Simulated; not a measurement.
# What SrHfO3 (model cell, started as cubic perovskite with Hf in the octahedra) distorts into

Aim: this structure of SrHfO3 (model cell, started as cubic perovskite with Hf in the octahedra) is to be tested for unstable modes, and one is followed downhill.

Calculated with an electronic-structure code; DFT PBEsol, scalar-relativistic, plane waves, PAW; PAW set soft_1.

The structure was built from a prototype and need not be the compound's stable phase.

## Step 1: The structure

The structure is cubic, space group Pm-3m (No. 221). The conventional cell has a = 4.106 Å, b = 4.106 Å, c = 4.106 Å, α = 90.00°, β = 90.00°, γ = 90.00°. Nearest to Sr lie 12 O at 2.90 Å. Nearest to Hf lie 6 O at 2.05 Å. Nearest to O lie 2 Hf at 2.05 Å and 4 Sr at 2.90 Å. Farther neighbours and most contacts between anions are not listed.

## Step 2: Phonons on a q mesh

The cell comes from relaxations at this level that are not shown. Stability and thermal properties need the whole zone. Linear response on a 4×4×4 q mesh gives force constants as far as a supercell of that size would, and the tensors from the zone-centre run are typed in so that the long-range dipole term is interpolated apart.

input.yaml reads:

```yaml
crystal:
  lattice:
    - [4.1062890954, 0.0, 0.0]
    - [0.0, 4.1062890954, 0.0]
    - [0.0, 0.0, 4.1062890954]
  atoms:
    - { symbol: Sr, position: [0.0, 0.0, 0.0] }
    - { symbol: Hf, position: [0.5, 0.5, 0.5] }
    - { symbol: O, position: [0.5, 0.5, 0.0] }
    - { symbol: O, position: [0.5, 0.0, 0.5] }
    - { symbol: O, position: [0.0, 0.5, 0.5] }
kpoints:
  mp_grid: { grid: [8, 8, 8] }
hamiltonian:
  xc: pbesol
  pseudopotentials: { kind: paw, paw: { folder: soft_1 }, xc_functional: pbe }
scf:
  occupations: { method: fixed }
output:
  eigenvalues: true
phonons:
  method: dfpt
  qmesh: [4, 4, 4]
  temperatures: { t_max: 1000, t_step: 50 }
  qpath:
    path:
      - [[0.0, 0.0, 0.0], [0.0, 0.5, 0.0], [0.5, 0.5, 0.0], [0.0, 0.0, 0.0], [0.5, 0.5, 0.5], [0.0, 0.5, 0.0]]
      - [[0.5, 0.5, 0.5], [0.5, 0.5, 0.0]]
    npoints: 10
  non_analytic_term:
    high_frequency_dielectric_tensor: [[4.4716, 0.0, 0.0], [0.0, 4.4716, 0.0], [0.0, 0.0, 4.4716]]
    born_effective_charges:
      - { species: Sr, tensor: [[2.5895, 0.0, 0.0], [0.0, 2.5895, 0.0], [0.0, 0.0, 2.5895]] }
      - { species: Hf, tensor: [[5.7673, 0.0, 0.0], [0.0, 5.7673, 0.0], [0.0, 0.0, 5.7673]] }
      - { species: O, tensor: [[-1.8567, 0.0, 0.0], [0.0, -1.8567, 0.0], [0.0, 0.0, -4.6434]] }
      - { species: O, tensor: [[-1.8567, 0.0, 0.0], [0.0, -4.6434, 0.0], [0.0, 0.0, -1.8567]] }
      - { species: O, tensor: [[-4.6434, 0.0, 0.0], [0.0, -1.8567, 0.0], [0.0, 0.0, -1.8567]] }
    source: "zone-centre run at this cell"
```

Started as:

```console
> dft run input.yaml --threads 4 --pin off --max-ram 16384MiB --backend cpu --events-out ev --progress --plain --runs-dir out
```

Numbers of over 12 decimals in the logs are rounded to 6 here.

The log of the run:

```text
Engine: dft, aarch64-unknown-linux-gnu
Pseudopotentials: kind: paw
Pseudopotential: Sr, paw, valence charge 10, recommended cutoff 420 eV (normal), soft_1/Sr.paw
Pseudopotential: Hf, paw, valence charge 26, recommended cutoff 420 eV (normal), soft_1/Hf.paw
Pseudopotential: O, paw, valence charge 6, recommended cutoff 420 eV (normal), soft_1/O.paw
Functional definition: PBEsol
  exchange = pbesol_x
  correlation = pbesol_c
Crystal: 5 atoms, lattice volume = 69.239 Å³
Basis set: ecut = 420 eV, 1357 PW (Γ), exchange–correlation on 60×60×60 points (8 copies of the dense FFT grid, shifted against one another)
Bands: 33, of which v1, the nominal top of the filled ones, is band 27 counted from 1 (26 counted from 0)
Symmetry: 48 space group operations
k-points: 35 of 512
Non-local potential: Sr, projectors of the file, l = 0: 3, l = 1: 2, l = 2: 2
Non-local potential: Hf, projectors of the file, l = 0: 3, l = 1: 2, l = 2: 2, l = 3: 3
Non-local potential: O, projectors of the file, l = 0: 2, l = 1: 2, l = 2: 1
PAW form: soft (Blöchl's): semilocal exchange-correlation on the pseudo side does not see the compensation charge
PAW frozen core: Sr, regenerated for the run's functional, and the local potential with it (the file was generated under x = pbe(κ = 0.804, μ = 0.219515), c = pbe(β = 0.066725))
PAW frozen core: Hf, regenerated for the run's functional, and the local potential with it (the file was generated under x = pbe(κ = 0.804, μ = 0.219515), c = pbe(β = 0.066725))
PAW frozen core: O, regenerated for the run's functional, and the local potential with it (the file was generated under x = pbe(κ = 0.804, μ = 0.219515), c = pbe(β = 0.066725))
PAW one-centre angular grid: Sr, 110 points (default); XC on 64 Gauss nodes
PAW one-centre angular grid: Hf, 590 points (default); XC on 64 Gauss nodes
PAW one-centre angular grid: O, 110 points (default); XC on 64 Gauss nodes
Initial density: superposition of atomic densities (chi_scale 0.1, normalization cell, long waves kept (reshape's long-wave potential 0.00 eV rms))
Initial wavefunctions: pseudopotential atomic-orbital guess
Functional: x = pbesol(κ = 0.804, μ = 0.123457), c = pbesol(β = 0.046)
SCF iter   1: F=—  HF=-20784.020240 eV  |F-HF|=—  |Δ(HF+E_count)|=         —  Δρ=9.19e-2  dr2=4.77e0  ethr=3.10e-3  ⟨swp⟩=5.1  Hψ=4333  notcnv=0  defer=110
preconditioner: auto → Resta (q_TF=auto, 2.618 Å⁻¹)  ε∞=4.7  [insulator: Δε(μ)=2.194 eV  Ē_g=15.450 eV  n_scr=18 (ndim 8)  ℏωp=29.6 eV  f_vac=0.000  ε∞_Penn≈4.7]
SCF iter   2: F=—  HF=-20782.961010 eV  |F-HF|=—  |Δ(HF+E_count)|=    1.06e0  Δρ=3.39e-2  dr2=6.99e-1  ethr=3.10e-3  ⟨swp⟩=2.8  Hψ=2571  notcnv=0  defer=108
SCF iter   3: F=—  HF=-20782.799189 eV  |F-HF|=—  |Δ(HF+E_count)|=   1.62e-1  Δρ=1.87e-2  dr2=2.09e-1  ethr=1.29e-3  ⟨swp⟩=2.0  Hψ=1750  notcnv=0  defer=119
SCF iter   4: F=—  HF=-20782.772925 eV  |F-HF|=—  |Δ(HF+E_count)|=   2.63e-2  Δρ=6.12e-3  dr2=1.36e-2  ethr=3.88e-4  ⟨swp⟩=3.0  Hψ=2195  notcnv=0  defer=127
SCF iter   5: F=—  HF=-20782.779735 eV  |F-HF|=—  |Δ(HF+E_count)|=   6.81e-3  Δρ=2.40e-3  dr2=3.41e-3  ethr=2.51e-5  ⟨swp⟩=2.0  Hψ=1945  notcnv=0  defer=134
SCF iter   6: F=—  HF=-20782.780300 eV  |F-HF|=—  |Δ(HF+E_count)|=   5.66e-4  Δρ=4.08e-4  dr2=1.17e-4  ethr=6.32e-6  ⟨swp⟩=2.2  Hψ=2124  notcnv=0  defer=134
SCF iter   7: F=—  HF=-20782.780460 eV  |F-HF|=—  |Δ(HF+E_count)|=   1.60e-4  Δρ=1.60e-4  dr2=1.91e-5  ethr=2.16e-7  ⟨swp⟩=2.0  Hψ=2049  notcnv=0  defer=118
SCF iter   8: F=—  HF=-20782.780493 eV  |F-HF|=—  |Δ(HF+E_count)|=   3.25e-5  Δρ=5.23e-5  dr2=2.21e-6  ethr=3.54e-8  ⟨swp⟩=2.0  Hψ=1972  notcnv=0  defer=87
SCF iter   9: F=—  HF=-20782.780490 eV  |F-HF|=—  |Δ(HF+E_count)|=   2.60e-6  Δρ=1.11e-5  dr2=1.12e-7  ethr=4.10e-9  ⟨swp⟩=2.3  Hψ=1942  notcnv=0  defer=73
SCF iter  10: F=—  HF=-20782.780490 eV  |F-HF|=—  |Δ(HF+E_count)|=   3.17e-9  Δρ=1.62e-6  dr2=1.33e-9  ethr=2.07e-10  ⟨swp⟩=2.2  Hψ=1883  notcnv=0  defer=73
SCF iter  11: F=—  HF=-20782.780490 eV  |F-HF|=—  |Δ(HF+E_count)|=  6.11e-10  Δρ=2.57e-7  dr2=3.31e-11  ethr=2.47e-12  ⟨swp⟩=2.2  Hψ=2020  notcnv=0  defer=73
SCF iter  12: F=-20782.780490 eV  HF=-20782.780490 eV  |F-HF|=3.64e-12  |Δ(HF+E_count)|=  1.46e-11  Δρ=1.06e-7  dr2=4.90e-12  ethr=1.00e-12  ⟨swp⟩=15.6  Hψ=8012  notcnv=0
SCF 1 converged in 12 iterations: F = -20782.780490 eV  dr2 = 4.90e-12
  greatest PAW one-centre occupation: 0.999 electrons in one spin orbital (limit 2), on the Hf atom at site 1 (counted from 0), in its partial waves of l = 0
NSCF: frozen V_eff on 35 k-points
NSCF: frozen V_eff on 125 k-points
DFPT response loops at q = (0, 0, 0) (fractional): preconditioner auto → none (the input reference at scf.mixing.eps_inf says where Resta's filter doesn't serve); β = 0.50; Broyden in place of MSR1
NSCF: frozen V_eff on 400 k-points
DFPT response loops at q = (0, 0, 0.25) (fractional): preconditioner auto → Resta (q_TF=auto, 2.618 Å⁻¹)  ε∞=4.0 (no band partly filled); β = 1.00, the filter's whole step (`scf.mixing.beta` (0.50) is not read by the response loops at its default; to damp them type it under 1.00, their step now; it binds the ground state too); Broyden in place of MSR1
NSCF: frozen V_eff on 250 k-points
DFPT response loops at q = (0, 0, -0.5) (fractional): mixed as the last ones told, above
NSCF: frozen V_eff on 640 k-points
DFPT response loops at q = (0, 0.25, 0.25) (fractional): mixed as the last ones told, above
NSCF: frozen V_eff on 400 k-points
DFPT response loops at q = (0, 0.25, -0.5) (fractional): mixed as the last ones told, above
NSCF: frozen V_eff on 250 k-points
DFPT response loops at q = (0, -0.5, -0.5) (fractional): mixed as the last ones told, above
NSCF: frozen V_eff on 1024 k-points
DFPT response loops at q = (0.25, 0.25, 0.25) (fractional): preconditioner auto → none (the input reference at scf.mixing.eps_inf says where Resta's filter doesn't serve); β = 0.50; Broyden in place of MSR1
NSCF: frozen V_eff on 640 k-points
DFPT response loops at q = (0.25, 0.25, -0.5) (fractional): preconditioner auto → Resta (q_TF=auto, 2.618 Å⁻¹)  ε∞=4.0 (no band partly filled); β = 1.00, the filter's whole step (`scf.mixing.beta` (0.50) is not read by the response loops at its default; to damp them type it under 1.00, their step now; it binds the ground state too); Broyden in place of MSR1
NSCF: frozen V_eff on 400 k-points
DFPT response loops at q = (0.25, -0.5, -0.5) (fractional): mixed as the last ones told, above
NSCF: frozen V_eff on 250 k-points
DFPT response loops at q = (-0.5, -0.5, -0.5) (fractional): preconditioner auto → none (the input reference at scf.mixing.eps_inf says where Resta's filter doesn't serve); β = 0.50; Broyden in place of MSR1
SCF converged after 12 iterations
Free energy (F): -20782.780490 eV
Harris-Foulkes:  -20782.780490 eV  (|F-HF|=3.64e-12)
Internal energy: -20782.780490 eV  (E = F + TS)
E sigma→0 (E₀):  -20782.780490 eV
Fermi energy:    10.344958 eV
--- Per-component energies (eV) ---
  E_band       = -152.109326
  E_kinetic    = 1145.111014
  E_local      = -9516.775180  (includes V_loc(G=0)·N_el)
  E_nonlocal   = 464.287065
  E_hartree    = 4341.771169
  E_xc         = -651.961512
  E_vxc        = -684.173250  (∫ρ·V_xc dr)
  E_paw        = -10692.053112  (= ΣΔE_a)
  E_vpaw       = -244.103679  (= ΣTr[D̂ρ^β])
  E_aug_tail   = 0.002306  (compensation charges beyond the density's cutoff)
  E_ewald      = -5874.653509
  E_core_change = 1.491268  (= ΣΔE_core)
  E_smearing   = -0.000000  (= −TS)
  E_closure    = -0.000000  (closes the sum)
  Σ components = -20782.780490   (vs F -20782.780490, Δ=0.00e0)
--- Band table (eV; the first three rows and the last of 35) ---
  k-point 0: bands = [... 23 lower, 9.3641, 10.1688, 10.1688, 10.1688, 14.0688, 14.0688, 14.0688, 14.9097, ... 2 higher]
  k-point 1: bands = [... 23 lower, 9.2506, 9.6536, 10.1139, 10.1139, 14.1370, 14.4582, 14.4582, 15.2568, ... 2 higher]
  k-point 2: bands = [... 23 lower, 8.8338, 9.0007, 10.0325, 10.0325, 14.3197, 15.3857, 15.3857, 15.9444, ... 2 higher]
  k-point 34: bands = [... 23 lower, 6.8127, 10.3450, 10.3450, 10.3450, 16.5495, 16.5495, 16.5495, 18.6045, ... 2 higher]
--- Phonons (Γ-DFPT): 4 representative perturbations + reference (Σ response iterations 12) ---
  ASR residual: 8.733e-5 → 0.000e0 eV/Å²; symmetrization residual: 2.212e-6 eV/Å²
  ASR residual per site (eV/Å²): 4.91e-5 2.75e-5 8.73e-5 8.73e-5 8.73e-5
  Γ frequencies (cm⁻¹): -58.75 -58.75 -58.75 0.00 0.00 0.00 120.16 120.16 120.16 179.47 179.47 179.47 587.67 587.67 587.67
--- Phonons (arbitrary-q DFPT): 10 irreducible q on the 4×4×4 mesh ---
  q = [0.0000, 0.0000, 0.0000] (star 1, of the zone-centre solve; hermiticity 2.43e-7, symmetrization 4.92e-12): -58.75 -58.75 -58.75 -0.00 -0.00 0.00 120.16 120.16 120.16 179.47 179.47 179.47 587.67 587.67 587.67
  q = [0.0000, 0.0000, 0.2500] (star 6, 9 solved perturbations in 1560 linear systems a pass and spin channel, the states on 200 of 512 k-point pairs; hermiticity 2.02e-7, symmetrization 2.00e-12): -14.23 -14.23 51.58 51.58 114.11 144.63 149.16 153.07 153.07 201.88 201.88 360.90 583.82 583.82 777.64
  q = [0.0000, 0.0000, -0.5000] (star 3, 9 solved perturbations in 975 linear systems a pass and spin channel, the states on 125 of 512 k-point pairs; hermiticity 1.79e-7, symmetrization 1.46e-13): 46.17 46.17 64.77 64.77 144.49 156.89 156.89 170.93 176.88 240.47 240.47 372.11 579.61 579.61 798.22
  q = [0.0000, 0.2500, 0.2500] (star 12, 9 solved perturbations in 2460 linear systems a pass and spin channel, the states on 320 of 512 k-point pairs; hermiticity 1.12e-7, symmetrization 6.67e-14): -60.95 38.94 39.06 84.85 88.75 130.30 140.60 194.48 205.50 239.98 250.84 370.40 580.01 624.30 798.74
  q = [0.0000, 0.2500, -0.5000] (star 12, 15 solved perturbations on 200 of 512 k-point pairs; hermiticity 9.44e-8, symmetrization 6.16e-14): -85.77 43.05 55.92 61.66 96.89 134.41 171.40 200.84 241.11 259.02 286.45 379.30 575.86 631.05 818.36
  q = [0.0000, -0.5000, -0.5000] (star 3, 9 solved perturbations in 975 linear systems a pass and spin channel, the states on 125 of 512 k-point pairs; hermiticity 1.50e-7, symmetrization 4.68e-13): -163.56 -19.41 -19.41 63.97 104.61 166.96 166.96 241.82 241.82 301.89 301.89 386.78 571.77 649.77 838.41
  q = [0.2500, 0.2500, 0.2500] (star 8, 4 solved perturbations in 1376 linear systems a pass and spin channel, the states on 512 of 512 k-point pairs; hermiticity 4.24e-8, symmetrization 7.64e-13): -70.50 -39.10 -39.10 66.38 66.38 76.74 178.97 192.05 192.05 299.07 299.07 370.84 620.19 620.19 817.39
  q = [0.2500, 0.2500, -0.5000] (star 12, 9 solved perturbations in 2460 linear systems a pass and spin channel, the states on 320 of 512 k-point pairs; hermiticity 1.28e-7, symmetrization 1.75e-13): -108.26 -67.71 -17.47 57.97 59.78 80.58 182.17 186.06 238.74 314.86 327.49 375.25 616.02 632.64 835.18
  q = [0.2500, -0.5000, -0.5000] (star 6, 9 solved perturbations in 1560 linear systems a pass and spin channel, the states on 200 of 512 k-point pairs; hermiticity 1.22e-7, symmetrization 6.80e-14): -169.74 -93.22 -93.22 67.43 67.80 67.80 177.61 236.12 236.12 342.54 342.54 376.40 618.52 645.13 852.00
  q = [-0.5000, -0.5000, -0.5000] (star 1, 4 solved perturbations in 350 linear systems a pass and spin channel, the states on 125 of 512 k-point pairs; hermiticity 1.76e-7, symmetrization 3.33e-12): -175.82 -175.82 -175.82 68.27 68.27 68.27 230.32 230.32 230.32 365.51 365.51 365.51 640.43 640.43 866.04
  sum rule: each row above includes the acoustic sum rule's correction from the zone centre's row sums; it moved no ω² by more than (1.22 cm⁻¹)²
  mesh force constants: q→R imaginary residual 1.28e-18; ASR residual 8.733e-5 → 0.000e0 eV/Å²; symmetrization residual 1.776e-14 eV/Å²
  interpolated dispersion: 63 rows × 15 modes
  density of states and harmonic sums: on the 16×16×16 q-mesh, interpolated from the force constants of a 4×4×4 supercell (with the dipole–dipole term of supplied tensors)
  largest difference from the sums on the solved wave vectors: F 1.00e-1 eV, S 1.35e-4 and C_V 3.45e-5 eV/K
  zero-point energy: 0.239802 eV/cell   skipped modes (ω ≤ 0): 292, of them read as no rigid motion or as one in doubt: 289 (1.660e0 modes/cell left out, lowest -175.82 cm⁻¹)   left out of the sums: 1.11e-1 of the cell's modes: C_V's classical limit lies that fraction below 3 k_B per atom; for a crystal, a wire or a layer, F and S can be off by more, and a phonons.interpolated_qmesh denser along its periods is the remedy for the sampling
```

Elapsed: 18 min, on 4 threads of Arm Neoverse V1, shared host; peak memory 2.9 GiB.

Reading the cycles: dr2 is the Hartree energy of the density residual (eV), the measure of convergence; HF is the Harris–Foulkes estimate of the energy, which meets the free energy F at convergence.

This step gave:

```
gap on the k-mesh                                       : 3.724 eV
volume per atom                                         : 13.85 Å³
sum-rule residual before enforcement                    : 8.73e-5 eV/Å²
lowest frequency on the path                            : -175.8 cm⁻¹
point group                                             : m-3m
highest frequency on the path or at a solved wavevector : 866.0 cm⁻¹
highest optical mode at the zone centre (no LO-TO term) : 587.7 cm⁻¹
lowest optical zone-centre mode                         : -58.75 cm⁻¹
lowest mode on the q mesh (acoustic modes at Γ apart)   : -175.8 cm⁻¹
```

Frequencies (cm⁻¹) solved at each irreducible wavevector; negative means imaginary. Frequencies by wavevector, by row:

```tsv
q in reciprocal lattice units	star	mode 1	mode 2	mode 3	mode 4	mode 13	mode 14	mode 15
0 0 0	1	-58.8	-58.8	-58.8	0	587.7	587.7	587.7
0 0 0.25	6	-14.2	-14.2	51.6	51.6	583.8	583.8	777.6
0 0 -0.5	3	46.2	46.2	64.8	64.8	579.6	579.6	798.2
0 0.25 0.25	12	-61	38.9	39.1	84.8	580	624.3	798.7
0 0.25 -0.5	12	-85.8	43	55.9	61.7	575.9	631	818.4
0 -0.5 -0.5	3	-163.6	-19.4	-19.4	64	571.8	649.8	838.4
0.25 0.25 0.25	8	-70.5	-39.1	-39.1	66.4	620.2	620.2	817.4
0.25 0.25 -0.5	12	-108.3	-67.7	-17.5	58	616	632.6	835.2
0.25 -0.5 -0.5	6	-169.7	-93.2	-93.2	67.4	618.5	645.1	852
-0.5 -0.5 -0.5	1	-175.8	-175.8	-175.8	68.3	640.4	640.4	866
```

Interpolated from a 4×4×4 q mesh, with the LO-TO term (at Γ the limit along the path; where Γ stands inside the path, tables give the limit on arrival). Phonon branches along the path, in cm⁻¹:

```tsv
point	branch 1	branch 2	branch 3	branch 4	branch 12	branch 13	branch 14	branch 15
Γ	-59	-59	0	0	348	588	588	752
halfway	-14	-14	52	52	361	584	584	778
X	46	46	65	65	372	580	580	798
halfway	-86	43	56	62	379	576	631	818
M	-164	-19	-19	64	387	572	650	838
halfway	-61	39	39	85	370	580	624	799
Γ	-59	-59	0	0	348	588	588	752
halfway	-70	-39	-39	66	371	620	620	817
R	-176	-176	-176	68	366	640	640	866
halfway	-108	-68	-18	58	375	616	633	835
X	46	46	65	65	372	580	580	798
jump to R	-176	-176	-176	68	366	640	640	866
halfway	-170	-93	-93	67	376	618	645	852
M	-164	-19	-19	64	387	572	650	838
```

Symmetry leaves 10 wavevectors to solve. The lowest mode among them, the acoustic zeros apart, lies at q = (-0.5, -0.5, -0.5) and is imaginary, 175.8i cm⁻¹, so the energy falls along it.

## Step 3: The mode frozen in, largest atomic shift 0 Å

The mode followed lies at q = (-0.5, -0.5, -0.5) with frequency 175.8i cm⁻¹ and is 3-fold degenerate, the softest among the wavevectors solved. At small amplitude the distorted cell has space group no. 140 by a symmetry search on the positions. The undistorted cell that holds it gives the zero of energy on the same k mesh.

System of this step: SrHfO3 (model cell, started as cubic perovskite with Hf in the octahedra). The structure is cubic, space group Pm-3m (No. 221). The conventional cell has a = 4.106 Å, b = 4.106 Å, c = 4.106 Å, α = 90.00°, β = 90.00°, γ = 90.00°. Nearest to Sr lie 12 O at 2.90 Å. Hf has 6 O at 2.05 Å nearest. Nearest to O lie 2 Hf at 2.05 Å and 4 Sr at 2.90 Å. Farther neighbours and most contacts between anions are not listed.

input.yaml reads:

```yaml
crystal:
  lattice:
    - [4.1062890954, 4.1062890954, 0.0]
    - [4.1062890954, 0.0, 4.1062890954]
    - [4.1062890954, 0.0, -4.1062890954]
  atoms:
    - { symbol: Sr, position: [0.0, 0.0, 0.0] }
    - { symbol: Sr, position: [0.0, 0.5, 0.5] }
    - { symbol: Hf, position: [0.5, 0.25, 0.75] }
    - { symbol: Hf, position: [0.5, 0.75, 0.25] }
    - { symbol: O, position: [0.5, 0.0, 0.0] }
    - { symbol: O, position: [0.5, 0.5, 0.5] }
    - { symbol: O, position: [0.0, 0.5, 0.0] }
    - { symbol: O, position: [0.0, 0.0, 0.5] }
    - { symbol: O, position: [0.5, 0.0, 0.5] }
    - { symbol: O, position: [0.5, 0.5, 0.0] }
kpoints:
  mp_grid: { grid: [6, 6, 6] }
hamiltonian:
  xc: pbesol
  pseudopotentials: { kind: paw, paw: { folder: soft_1 }, xc_functional: pbe }
scf:
  occupations: { method: gaussian, width: 0.02 }
output:
  forces: true
  stress: true
  eigenvalues: true
```

The log of the run:

```text
[...]
Crystal: 10 atoms, lattice volume = 138.477 Å³
Basis set: ecut = 420 eV, 2733 PW (Γ), exchange–correlation on 80×80×80 points (8 copies of the dense FFT grid, shifted against one another)
Bands: 65, of which v1, the nominal top of the filled ones, is band 54 counted from 1 (53 counted from 0)
Symmetry: 96 space group operations
[...]
k-points: 16 of 216
[...]
k-point 0: bands = [... 50 lower, 10.1688, 10.3450, 10.3450, 10.3450, 14.0688, 14.0688, 14.0688, 14.9097, ... 5 higher]
  k-point 1: bands = [... 50 lower, 9.9441, 10.1775, 10.1775, 10.2718, 14.4147, 14.4306, 14.4306, 15.3645, ... 5 higher]
  k-point 2: bands = [... 50 lower, 9.5895, 9.8224, 9.8224, 10.0781, 15.1457, 15.1457, 15.3156, 16.2644, ... 5 higher]
  k-point 15: bands = [... 50 lower, 9.4232, 9.5665, 9.7880, 10.0773, 15.2339, 16.3554, 16.7054, 16.8807, ... 5 higher]
[key lines of the parts left out:]
SCF converged after 10 iterations
Free energy (F): -41565.561175 eV
Fermi energy:    12.206872 eV
P = ⅓ Tr σ = -0.0062 GPa (-0.062 kbar)
```

It took 3.6 s on 4 threads; peak memory 0.56 GiB; 13 s of CPU time.

This step gave:

| Item | Value |
| --- | --- |
| pressure | -0.006168 GPa |
| energy from the undistorted cell | 0 meV/atom |

At this level the gap is 3.72 eV on the k-mesh of the self-consistent run, which can miss the band edges.

[end of part 1 of 3]

[Logs are printed without paths, hosts, clocks, repeated set-up lines and the standing remarks that a program may print on its own settings, such as how far it seeks lower states.]

[Hosts, paths, dates, database ids (printed as entryN), source tags and the programs' standing remarks are cut or masked in the printed files.]
